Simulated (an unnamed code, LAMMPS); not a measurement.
# Amorphous Cd12Hg24S36 (72 atoms): cost and accuracy of settings, part 3 of 3

Aim: see how far forces, energy and pressure of amorphous Cd12Hg24S36 (72 atoms) move when the settings change, and what each change costs. A setting counts as converged where the r.m.s. difference of forces stays under 1 % of the r.m.s. force.

unnamed code; Kohn-Sham DFT, PBE, PAW (set soft_2, large core), plane waves.

The cell: 12 Cd, 24 Hg and 36 S. The quench rate of 300 K/ps is many orders above laboratory rates. The network of bonds at the start is that of the classical potential that made the cell. Only the Γ point is sampled, in a cell whose shortest periodic width is 12 Å. Spin–orbit coupling is left out.

So far. Step 9 (Functional BLYP): Forces differ from the reference by 79 meV/Å r.m.s., 21 % of their size; the pressure by +3.6 GPa. It took 70 s and 17 cycles; the reference's time can't be set against it, since the two runs asked for unlike analyses. Step 10 (Dispersion D3(BJ)): Forces differ from the reference by 8.6 meV/Å r.m.s., 2.3 % of their size; the pressure by -2.0 GPa.

## 11. With scf.occupations.method = "cold" and scf.occupations.width = 0.2

Changed here: scf.occupations.method = "cold" and scf.occupations.width = 0.2.

This step: Kohn-Sham DFT, PBE, PAW (set soft_2, large core), plane waves (unnamed code).

Input file input.yaml:

```yaml
crystal:
  lattice:
    - [12.3485, 0.0, 0.0]
    - [0.0, 12.3485, 0.0]
    - [0.0, 0.0, 12.3485]
  atoms:
    [... the 72 atom lines of step 3 ...]
kpoints:
  mp_grid: { grid: [1, 1, 1] }
hamiltonian:
  xc: pbe
  pseudopotentials: { kind: paw, core: large }
scf:
  occupations: { method: cold, width: 0.2 }
output:
  forces: true
  stress: true
  populations: true
  dos:
    method: { smearing: { sigma: 0.1 } }
    de: 0.1
    projected: { site_lists: { Cd: [Cd], Hg: [Hg], S: [S] } }
  eigenvalues: true
```

Run with:

```sh
dft run input.yaml --threads 4 --pin off --max-ram 8192MiB --backend cpu --events-out ev --progress --plain --runs-dir out
```

Numbers of over 12 decimals in the logs are rounded to 6 here.

What it wrote:

```text
[...]
Crystal: 72 atoms, lattice volume = 1882.967 Å³
Basis set: ecut = 420 eV, 36785 PW (Γ), exchange–correlation on 180×180×180 points (8 copies of the dense FFT grid, shifted against one another)
Bands: 447, of which v1, the nominal top of the filled ones, is band 372 counted from 1 (371 counted from 0)
Symmetry: 1 space group operations
[...]
k-points: 1
[...]
SCF iter   1: F=—  HF=-395753.472555 eV  |F-HF|=—  |Δ(HF+E_count)|=         —  Δρ=4.08e-2  dr2=1.91e2  ethr=3.10e-3  ⟨swp⟩=7.0  Hψ=1767  notcnv=0
[...]
SCF iter  16: F=-395730.235418 eV  HF=-395730.235418 eV  |F-HF|=2.82e-8  |Δ(HF+E_count)|=   1.32e-8  S|Δr|=    0.00e0  Δρ=8.23e-7  dr2=3.41e-8  ethr=1.34e-11  ⟨swp⟩=11.0  Hψ=2062  notcnv=0
SCF 1 converged in 16 iterations: F = -395730.235418 eV  dr2 = 3.41e-8
[...]
SCF converged after 16 iterations
[...]
Free energy (F): -395730.235418 eV
[...]
Internal energy: -395730.286868 eV  (E = F + TS)
E sigma→0 (E₀):  -395730.252568 eV
Entropy (-TS):   0.051450 eV (0.715 meV/atom)
Fermi energy:    6.577975 eV
Step filling:    the computed levels leave a gap of 0.0810 eV = 0.4 smearing widths at the electron count; against every level under it full and every level over it empty, smearing changes F+E_penalty+E_count by +63.875 meV and its σ→0 estimate by +46.725 meV
[...]
--- Forces (eV/Å), atoms counted from 1 ---
  atom   1  Cd     0.02559397     0.24354437    -0.15989794
  atom   2  Cd    -0.46045801     1.22327062     0.00801777
  atom   3  Cd     0.02804469    -0.08458222     0.23479279
  atom   4  Cd     0.08027312    -0.00408232     0.08562955
  atom   5  Cd    -1.07958816    -0.27477285    -0.29490021
  atom   6  Cd     0.17038172     0.19594153    -0.08001596
  atom   7  Cd     0.04517379     0.17898637    -0.03701485
  atom   8  Cd    -0.03318113     0.04644919     0.43232056
  atom   9  Cd    -0.10107281    -0.04448510     0.24983075
  atom  10  Cd    -0.11193847     0.52994751    -0.14527149
  atom  11  Cd     0.20085391    -0.17237542    -0.03359300
  atom  12  Cd    -0.31052736    -0.14093124     0.32734918
  atom  13  Hg     0.10236987     0.30584868     0.10724883
  atom  14  Hg     0.64642695     0.13150147     0.45593935
[...]
atom  71  S      0.66198903     0.49521346    -0.20327436
  atom  72  S      0.24864795     0.10501520     0.41329851
  max |Σ_I F_I| component: 4.01e-5 eV/Å
--- Stress (GPa, compression-positive) ---
       -0.415210      -0.392603      -0.148506
       -0.392603      -0.583601      -0.067503
       -0.148506      -0.067503      -0.672592
  P = ⅓ Tr σ = -0.5571 GPa (-5.571 kbar)
--- Band table (eV) ---
[...]
--- Löwdin populations: 72 sites ---
  site symbol       q [e]
     0     Cd     18.9259
     1     Cd     18.8722
     2     Cd     18.7553
[...]
71      S      6.5907
  spilling = 0.009537 (of n_electrons = 744.000000)
```

The job ended after 40 s (4 threads of Arm Neoverse V2, shared host; peak memory 2.6 GiB; 2.6 min of CPU time).

Forces differ from the reference by 28 meV/Å r.m.s., 7.4 % of their size, far over a tolerance of 1 %; the energy by +0.81 meV/atom.

## 12. All settings compared

Each row is set against the plane-wave reference (Kohn-Sham DFT, PBE, PAW (set soft_2, large core), plane waves; r.m.s. force component 0.376 eV/Å). Energies are set beside the reference only for runs with its functional, potentials and electron count. The program adds a Pulay correction for the finite basis to its stress, so pressure follows the cutoff otherwise than in a code without one. Times are for 4 threads of Arm Neoverse V2, shared host. The reference's time includes grids, which some other runs skip.

| run | Δ force, r.m.s. (meV/Å) | share of r.m.s. force (%) | Δ energy (meV/atom) | Δ pressure (GPa) | cycles | time | host memory (GiB) |
| --- | --- | --- | --- | --- | --- | --- | --- |
| reference | - | - | - | - | 16 | 46 s | 2.6 |
| small-core PAW | 0.665 | 0.177 | - | 0.0104 | 12 | 44 s | 3.0 |
| support functions low | 1.02 | 0.273 | -1.35 | 0.0094 | 13 | 2.6 min | 3.4 |
| cutoff 600 eV | 0.237 | 0.0632 | -1.08 | -0.0024 | 16 | 63 s | 4.0 |
| functional r2SCAN (small core, 500 eV) | 79.7 | 21.2 | - | -1.48 | 13 | 98 s | 5.9 |
| cutoff 300 eV | 3.93 | 1.05 | 46.1 | 0.0325 | 16 | 26 s | 1.7 |
| functional BLYP | 79.3 | 21.1 | - | 3.61 | 17 | 70 s | 2.6 |
| dispersion D3(BJ) | 8.62 | 2.30 | - | -1.98 | 16 | 41 s | 2.7 |
| scf.occupations.method = "cold" and scf.occupations.width = 0.2 | 27.7 | 7.38 | 0.812 | 0.0092 | 16 | 40 s | 2.6 |

## 13. The reference in detail

With the settings judged, the reference run is read for its physics.

Length of the force by element:

```csv
element,coordination,atoms,mean length of the force (eV/Å),spread,least,most
Cd,all,12,0.461,0.363,0.116,1.31
Hg,all,24,0.564,0.228,0.153,1.08
S,all,36,0.638,0.282,0.186,1.09
```

Löwdin charges by element (they lack the spilled electrons, 0.099 e an atom on average):

| element | coordination | atoms | mean charge (e) | spread | least | most |
| --- | --- | --- | --- | --- | --- | --- |
| Cd | all | 12 | 1.14 | 0.122 | 0.778 | 1.25 |
| Hg | all | 24 | 0.861 | 0.150 | 0.603 | 1.09 |
| S | all | 36 | -0.756 | 0.126 | -1.01 | -0.512 |

Density of states as counts of states in windows of 1 eV (from the Fermi level), total and the larger projections:

```
from (eV)  to (eV)  total   Hg d   S p  Cd d  Hg s   S s
      -18      -14    0.0    0.0   0.0   0.0   0.0   0.0
      -14      -13    5.7    0.2   0.0   0.0   0.6   4.7
      -13      -12   47.4    1.3   0.5   1.2   1.7  41.2
      -12      -11   18.9    0.7   0.4   0.5   0.4  16.7
      -11       -9    0.0    0.0   0.0   0.0   0.0   0.0
       -9       -8   86.5    2.2   2.3  80.8   0.4   0.6
       -8       -7   51.2   14.9   3.2  31.6   0.7   0.5
       -7       -6  213.4  195.5  10.3   2.6   2.1   1.7
       -6       -5   18.4   10.5   3.4   0.2   3.0   0.6
       -5       -4   37.0    4.7  17.3   0.5   9.6   1.5
       -4       -3   33.3    2.2  22.9   0.4   3.9   0.9
       -3       -2   49.7    2.7  41.4   0.8   1.7   0.8
       -2       -1   48.8    2.6  40.9   0.7   1.8   0.6
       -1        0   39.3    1.2  31.5   0.3   2.9   0.6
        0        1   26.2    0.5  16.4   0.1   5.7   0.3
        1        2   20.6    0.2   8.4   0.0   6.5   0.4
        2        3   16.8    0.1   4.9   0.0   3.8   0.3
        3        4   27.0    0.1   3.9   0.0   1.1   0.3
        4        5   32.5    0.1   2.1   0.0   0.5   0.1
```

The stored curve holds about 650 of the 744 electrons; the rest, give or take the few that broadening carries across the Fermi level, lie in deeper levels below its range.

The levels nearest the highest filled one (over half full), pooled over k-points and spins:

| level less the highest filled one (eV) | occupation |
| --- | --- |
| -0.292 | 2 |
| -0.193 | 2 |
| -0.139 | 2 |
| -0.135 | 2 |
| -0.104 | 2 |
| 0 | 1.56 |
| 0.0581 | 0.387 |
| 0.0972 | 0.049 |
| 0.142 | 0.001 |
| 0.163 | 0 |
| 0.280 | 0 |
| 0.350 | 0 |

Valence density in the ac plane at fractional y = 0.882, with atoms of Cd and Hg and S within 0.2 Å of it. It is the smooth field of the valence electrons, not physical close to the nuclei.

Ten steps, logarithmic in the rise over the least value, from '0' (0 e/Å³) to '9' (18 e/Å³), each cell a mean:
```
33211111111110000000112332235642223
11124543111000000000000111369984211
01258986210000001100000000268984100
00258996200000012221000000135542000
00135653100000135553100000001110000
00001111000001256665210000000000000
00000000000001246664222221000000000
00000000011222223432233333100000000
00000000123443321111233233210000000
11000000134324310000234343200000122
21000000123433210000112321100001222
21000111112222110000001110000001222
10012345421110000000011110000000111
00013566641000000000112211100000000
00013566631000000001122211100111100
00002344321000011221111110001122210
00000112211000124554210000001233321
00000112332100135665310000001122211
01000123443210135665310000000011110
11111123443210113443210000000000000
12110012222100001111111221000000001
22110000111000000000123333100000012
33210000011100000001234234210000123
43310000111110000000134343211111233
```
Columns run along a (12.3 Å), rows up along c (12.3 Å). Atoms in or near the plane, at fractional coordinates: Cd at (0.15, 0.86), Cd at (0.83, 0.91), Hg at (0.49, 0.75), S at (0.66, 0.63), S at (0.67, 0.05), S at (0.34, 0.60).

Electrostatic potential energy in the ac plane at fractional y = 0.882, with atoms of Cd and Hg and S within 0.2 Å of it. With pseudopotentials it is smooth inside the atoms' cores, unlike the true potential.

Values in eV, 13 rows by 16 columns, each cell a mean:
```
  1   4  -1   4   6   7  10  10  11  10   5   5  -7 -17  -2   4
  8  -9 -24 -11   7  10  10   8   8  11  11   8  -9 -19  -4   9
 10   0 -10   0   9  10   5 -21 -21   5  11  11   8   6   9  11
 11  11  10  10  11  10   2 -30 -30   2   3   7  11  11  11  11
 10  11  11  11   1 -18  -4   5   6  -2 -27 -18   9  11  10   9
  6  10  11  10  -4 -25  -9  10  11   7  -9  -2  10  11   8   2
  8   9  -1  -7   5   6   8   9  11  11  10  10  10  11   8   5
 10   6 -27 -34  -8   9   9   8  10   9   7   8   9  10  10  10
 11   9  -5 -12   4  10   9   3  -2   7   9  10  11   7   1   9
 10  10   9   0  -2   9   7 -26 -33  -6  10  11  11   8   2   9
  5   6   9  -7 -13   7   8  -8 -17   3  10  11  11  11  11   9
  5   7  10   9   8   9  10  10  10   6 -11  -4  10  11  11   8
-14   7  10   9   6   7  10  11  11   1 -26 -20   7   8   9  -5
```
Columns run along a (12.3 Å; values clipped at the 3rd and 97th percentile), rows up along c (12.3 Å). Atoms in or near the plane, at fractional coordinates: Cd at (0.15, 0.86), Cd at (0.83, 0.91), Hg at (0.49, 0.75), S at (0.66, 0.63), S at (0.67, 0.05), S at (0.34, 0.60).

Mean Löwdin charges: Cd +1.14, Hg +0.86, S -0.76 e (they miss 0.95 % of the electrons, so they add up to more than the cell's charge). Within 0.4 eV of the Fermi level the largest share is S p (81 % of the projected weight).

## 14. Local order

These statistics describe the geometry on which the runs were made.

Density 6.45 g/cm³, 26.15 Å³ an atom.

Pair distribution functions g(r), in bins of 0.2 Å:

```csv
r (Å),total,S-S,S-Hg,S-Cd,Hg-Hg,Hg-Cd,Cd-Cd
2.40,0.09,0.00,0.00,0.56,0.00,0.00,0.00
2.60,3.67,0.00,5.96,9.62,0.00,0.72,0.00
2.80,1.00,0.14,2.57,0.23,0.00,0.33,1.26
3.00,0.99,2.42,1.06,0.00,0.00,0.28,0.00
3.20,0.68,0.79,0.92,0.00,0.78,0.79,0.00
3.40,0.58,0.61,0.16,0.14,2.72,0.46,0.00
3.60,0.71,0.81,0.39,0.41,1.64,1.19,0.00
3.80,0.73,0.32,0.77,0.23,1.06,1.80,1.41
4.00,1.36,1.07,1.08,1.19,1.61,2.11,4.53
4.20,1.71,3.15,0.78,0.98,1.94,1.64,3.47
4.40,1.44,1.57,0.99,1.96,1.22,2.14,0.52
4.60,0.96,1.20,0.82,0.82,0.74,1.11,1.48
4.80,0.93,0.75,1.29,1.21,0.33,0.34,1.39
5.00,0.99,0.88,1.07,1.60,0.74,0.62,0.00
5.20,0.79,0.74,0.67,0.77,1.24,0.88,0.79
5.40,0.85,0.79,1.04,0.96,0.80,0.53,0.00
5.60,0.76,0.77,1.02,0.44,0.58,0.59,0.66
5.80,0.77,0.72,0.85,0.67,0.77,1.01,0.00
6.00,1.04,0.93,1.27,1.11,0.58,1.08,0.30
```

Bonds by pair of elements; cutoffs follow the first minimum of g(r), held within bounds set by covalent radii, and pairs that aren't listed don't count as bonded:

```
pair A-B  cutoff (Å)  bonds  mean length (Å)  spread (Å)  shortest (Å)  B about A  A about B
    S-Hg        3.12     81             2.72       0.146          2.53       2.25       3.38
    S-Cd        3.08     40             2.58       0.059          2.49       1.11       3.33
```

The cutoff for S-Hg falls short of the minimum of g(r), so counts run low and odd coordinations can be artefacts.

How many atoms have how many bonded neighbours:

```
element  mean  2   3   4  5  6
     Cd  3.33  1   6   5  0  0
     Hg  3.38  5   7  10  2  0
      S  3.36  5  15  15  0  1
```

Bond angles, per cent of each kind in bins of 5°:

```
angle (°)  S-Hg-S  Hg-S-Hg  Cd-S-Hg  S-Cd-S  Cd-S-Cd
    60–65     3.8      0.0      0.0     0.0      0.0
    65–70     3.8      0.0      0.0     0.0      0.0
    70–75     0.9      6.5      0.0     0.0      0.0
    75–80     1.9     14.3      3.3     0.0      0.0
    80–85     6.6      7.8      8.3     0.0      0.0
    85–90     5.7      5.2      5.0     0.0      0.0
    90–95     3.8      6.5      6.7     4.1      5.6
   95–100     4.7      9.1     13.3     0.0     16.7
  100–105    11.3      9.1     11.7    14.3     22.2
  105–110    10.4      6.5     11.7    34.7      5.6
  110–115    14.2      7.8      8.3    32.7     22.2
  115–120     9.4      2.6     18.3     8.2      5.6
  120–125     7.5      2.6      5.0     4.1     11.1
  125–130     5.7      2.6      1.7     0.0      5.6
  130–135     0.9      2.6      1.7     0.0      0.0
  135–140     4.7      2.6      0.0     2.0      0.0
  140–145     0.9      2.6      1.7     0.0      0.0
  145–150     0.9      1.3      0.0     0.0      5.6
  150–155     0.9      2.6      1.7     0.0      0.0
  155–160     0.9      1.3      0.0     0.0      0.0
  160–165     0.0      0.0      1.7     0.0      0.0
  165–170     0.0      1.3      0.0     0.0      0.0
  170–175     0.0      5.2      0.0     0.0      0.0
  175–180     0.9      0.0      0.0     0.0      0.0
```

Bond angles (no mean is given where the spread exceeds 20°):

```csv
angle,count,mean (°),spread (°)
S-Hg-S,106,-,-
Hg-S-Hg,77,-,-
Cd-S-Hg,60,106,16.8
S-Cd-S,49,110,7
Cd-S-Cd,18,111,12.7
```

Bond length by coordination (bonds to H left out):

```
element  coordination  atoms  mean bond length (Å)
     Cd             2      1                  2.67
     Cd             3      6                  2.56
     Cd             4      5                  2.59
     Hg             2      5                  2.67
     Hg             3      7                  2.68
     Hg             4     10                  2.72
     Hg             5      2                  2.85
      S             2      5                  2.63
      S             3     15                  2.66
      S             4     15                  2.68
      S             6      1                  2.74
```

Rings of the network by King's shortest-path rule, up to 12 atoms, one path for each pair of neighbours; H, halogens, alkali and alkaline-earth atoms are left out, and the last column divides by all other atoms, bonded or not:

```csv
ring size (atoms),rings,per network atom
4,9,0.125
6,29,0.403
8,44,0.611
10,25,0.347
12,3,0.042
```

For some of the pairs, g(r) has its first main peak near 3.0 Å (S-S), 2.6 Å (S-Hg), 2.6 Å (S-Cd) and 3.4 Å (Hg-Hg). Rings of 8 atoms are the most common (40 % of those counted); sizes run from 4 to 12, where the search stops.

A closer look about S60, picked at random: 9 atoms, nearest first, numbered in the order of the input, with positions taken from that point.

```csv
atom,x,y,z,distance (Å),bonds,Löwdin charge (e),Fx,Fy,Fz (eV/Å)
S60,0.00,0.00,0.00,0.00,2,-0.71,-0.01,0.27,-0.99
Cd12,1.90,0.31,-1.78,2.62,4,1.22,-0.30,-0.12,0.35
Hg25,-1.98,1.15,-1.49,2.73,4,0.94,0.80,0.10,0.55
S49,-0.67,2.19,2.11,3.12,3,-0.59,0.37,-0.41,0.73
Hg13,1.02,0.24,3.07,3.24,4,0.91,0.10,0.30,0.11
Hg27,-1.82,-2.30,1.46,3.28,4,1.09,0.01,0.10,-0.19
S37,-3.07,0.26,1.21,3.31,4,-0.76,-0.42,-0.18,-0.88
S46,0.63,-2.24,2.37,3.32,4,-0.86,0.27,0.11,0.11
S68,-1.71,-2.67,-1.10,3.36,2,-0.63,0.23,0.13,0.09
```

The column of bonds counts only the pairs S-Hg within 3.12 Å, S-Cd within 3.08 Å; other neighbours, such as metal atoms beside each other in a compound, aren't counted, and periodic images can show an atom twice.

## 15. Outcome

* free energy per atom: -5496.2541 eV/atom
* pressure: -0.5663 GPa
* r.m.s. force component: 0.3758 eV/Å
* wall time of the 9 DFT runs: 9.7 min

Tightening the reference moves its forces by 0.063 % with a cutoff of 600 eV, within the tolerance. No finished run tests a denser k-mesh on its own, so convergence there is open, and in a cell without a clear gap sampling can be the largest error. Of the other numerical variants, support functions low (0.27 %) stays within 1 % of the reference; cutoff 300 eV (1.0 %) and scf.occupations.method = "cold" and scf.occupations.width = 0.2 (7.4 %) lie over 1 %. Among the changes of functional, dispersion, potentials or spin set against this reference that can be judged, functional BLYP moves the forces most, by 79 meV/Å r.m.s. (21 %). Left aside here: functional r2SCAN (small core, 500 eV) (80 meV/Å). At 72 atoms the run with support functions low takes roughly 3.3 times the time of plane waves (whose run also made extra analyses, so the like-for-like ratio is larger), in 13 SCF cycles against 16. Differences between support functions and plane waves include what basis error the plane-wave run still has.

Counting bands leaves a spacing of only 0.058 eV (at Γ alone), which the smearing bridges: 3 levels are partly filled by over 2 %, so a gap, if any, is small at this level.

**Limits.** The geometry was minimised with a classical potential after classical dynamics and isn't relaxed at this level: its force components are 0.38 eV/Å r.m.s.

[Logs are printed without paths, hosts, clocks, repeated set-up lines and the standing remarks that a program may print on its own settings, such as how far it seeks lower states.]

[Hosts, paths, dates, database ids (printed as entryN), source tags and the programs' standing remarks are cut or masked in the printed files.]
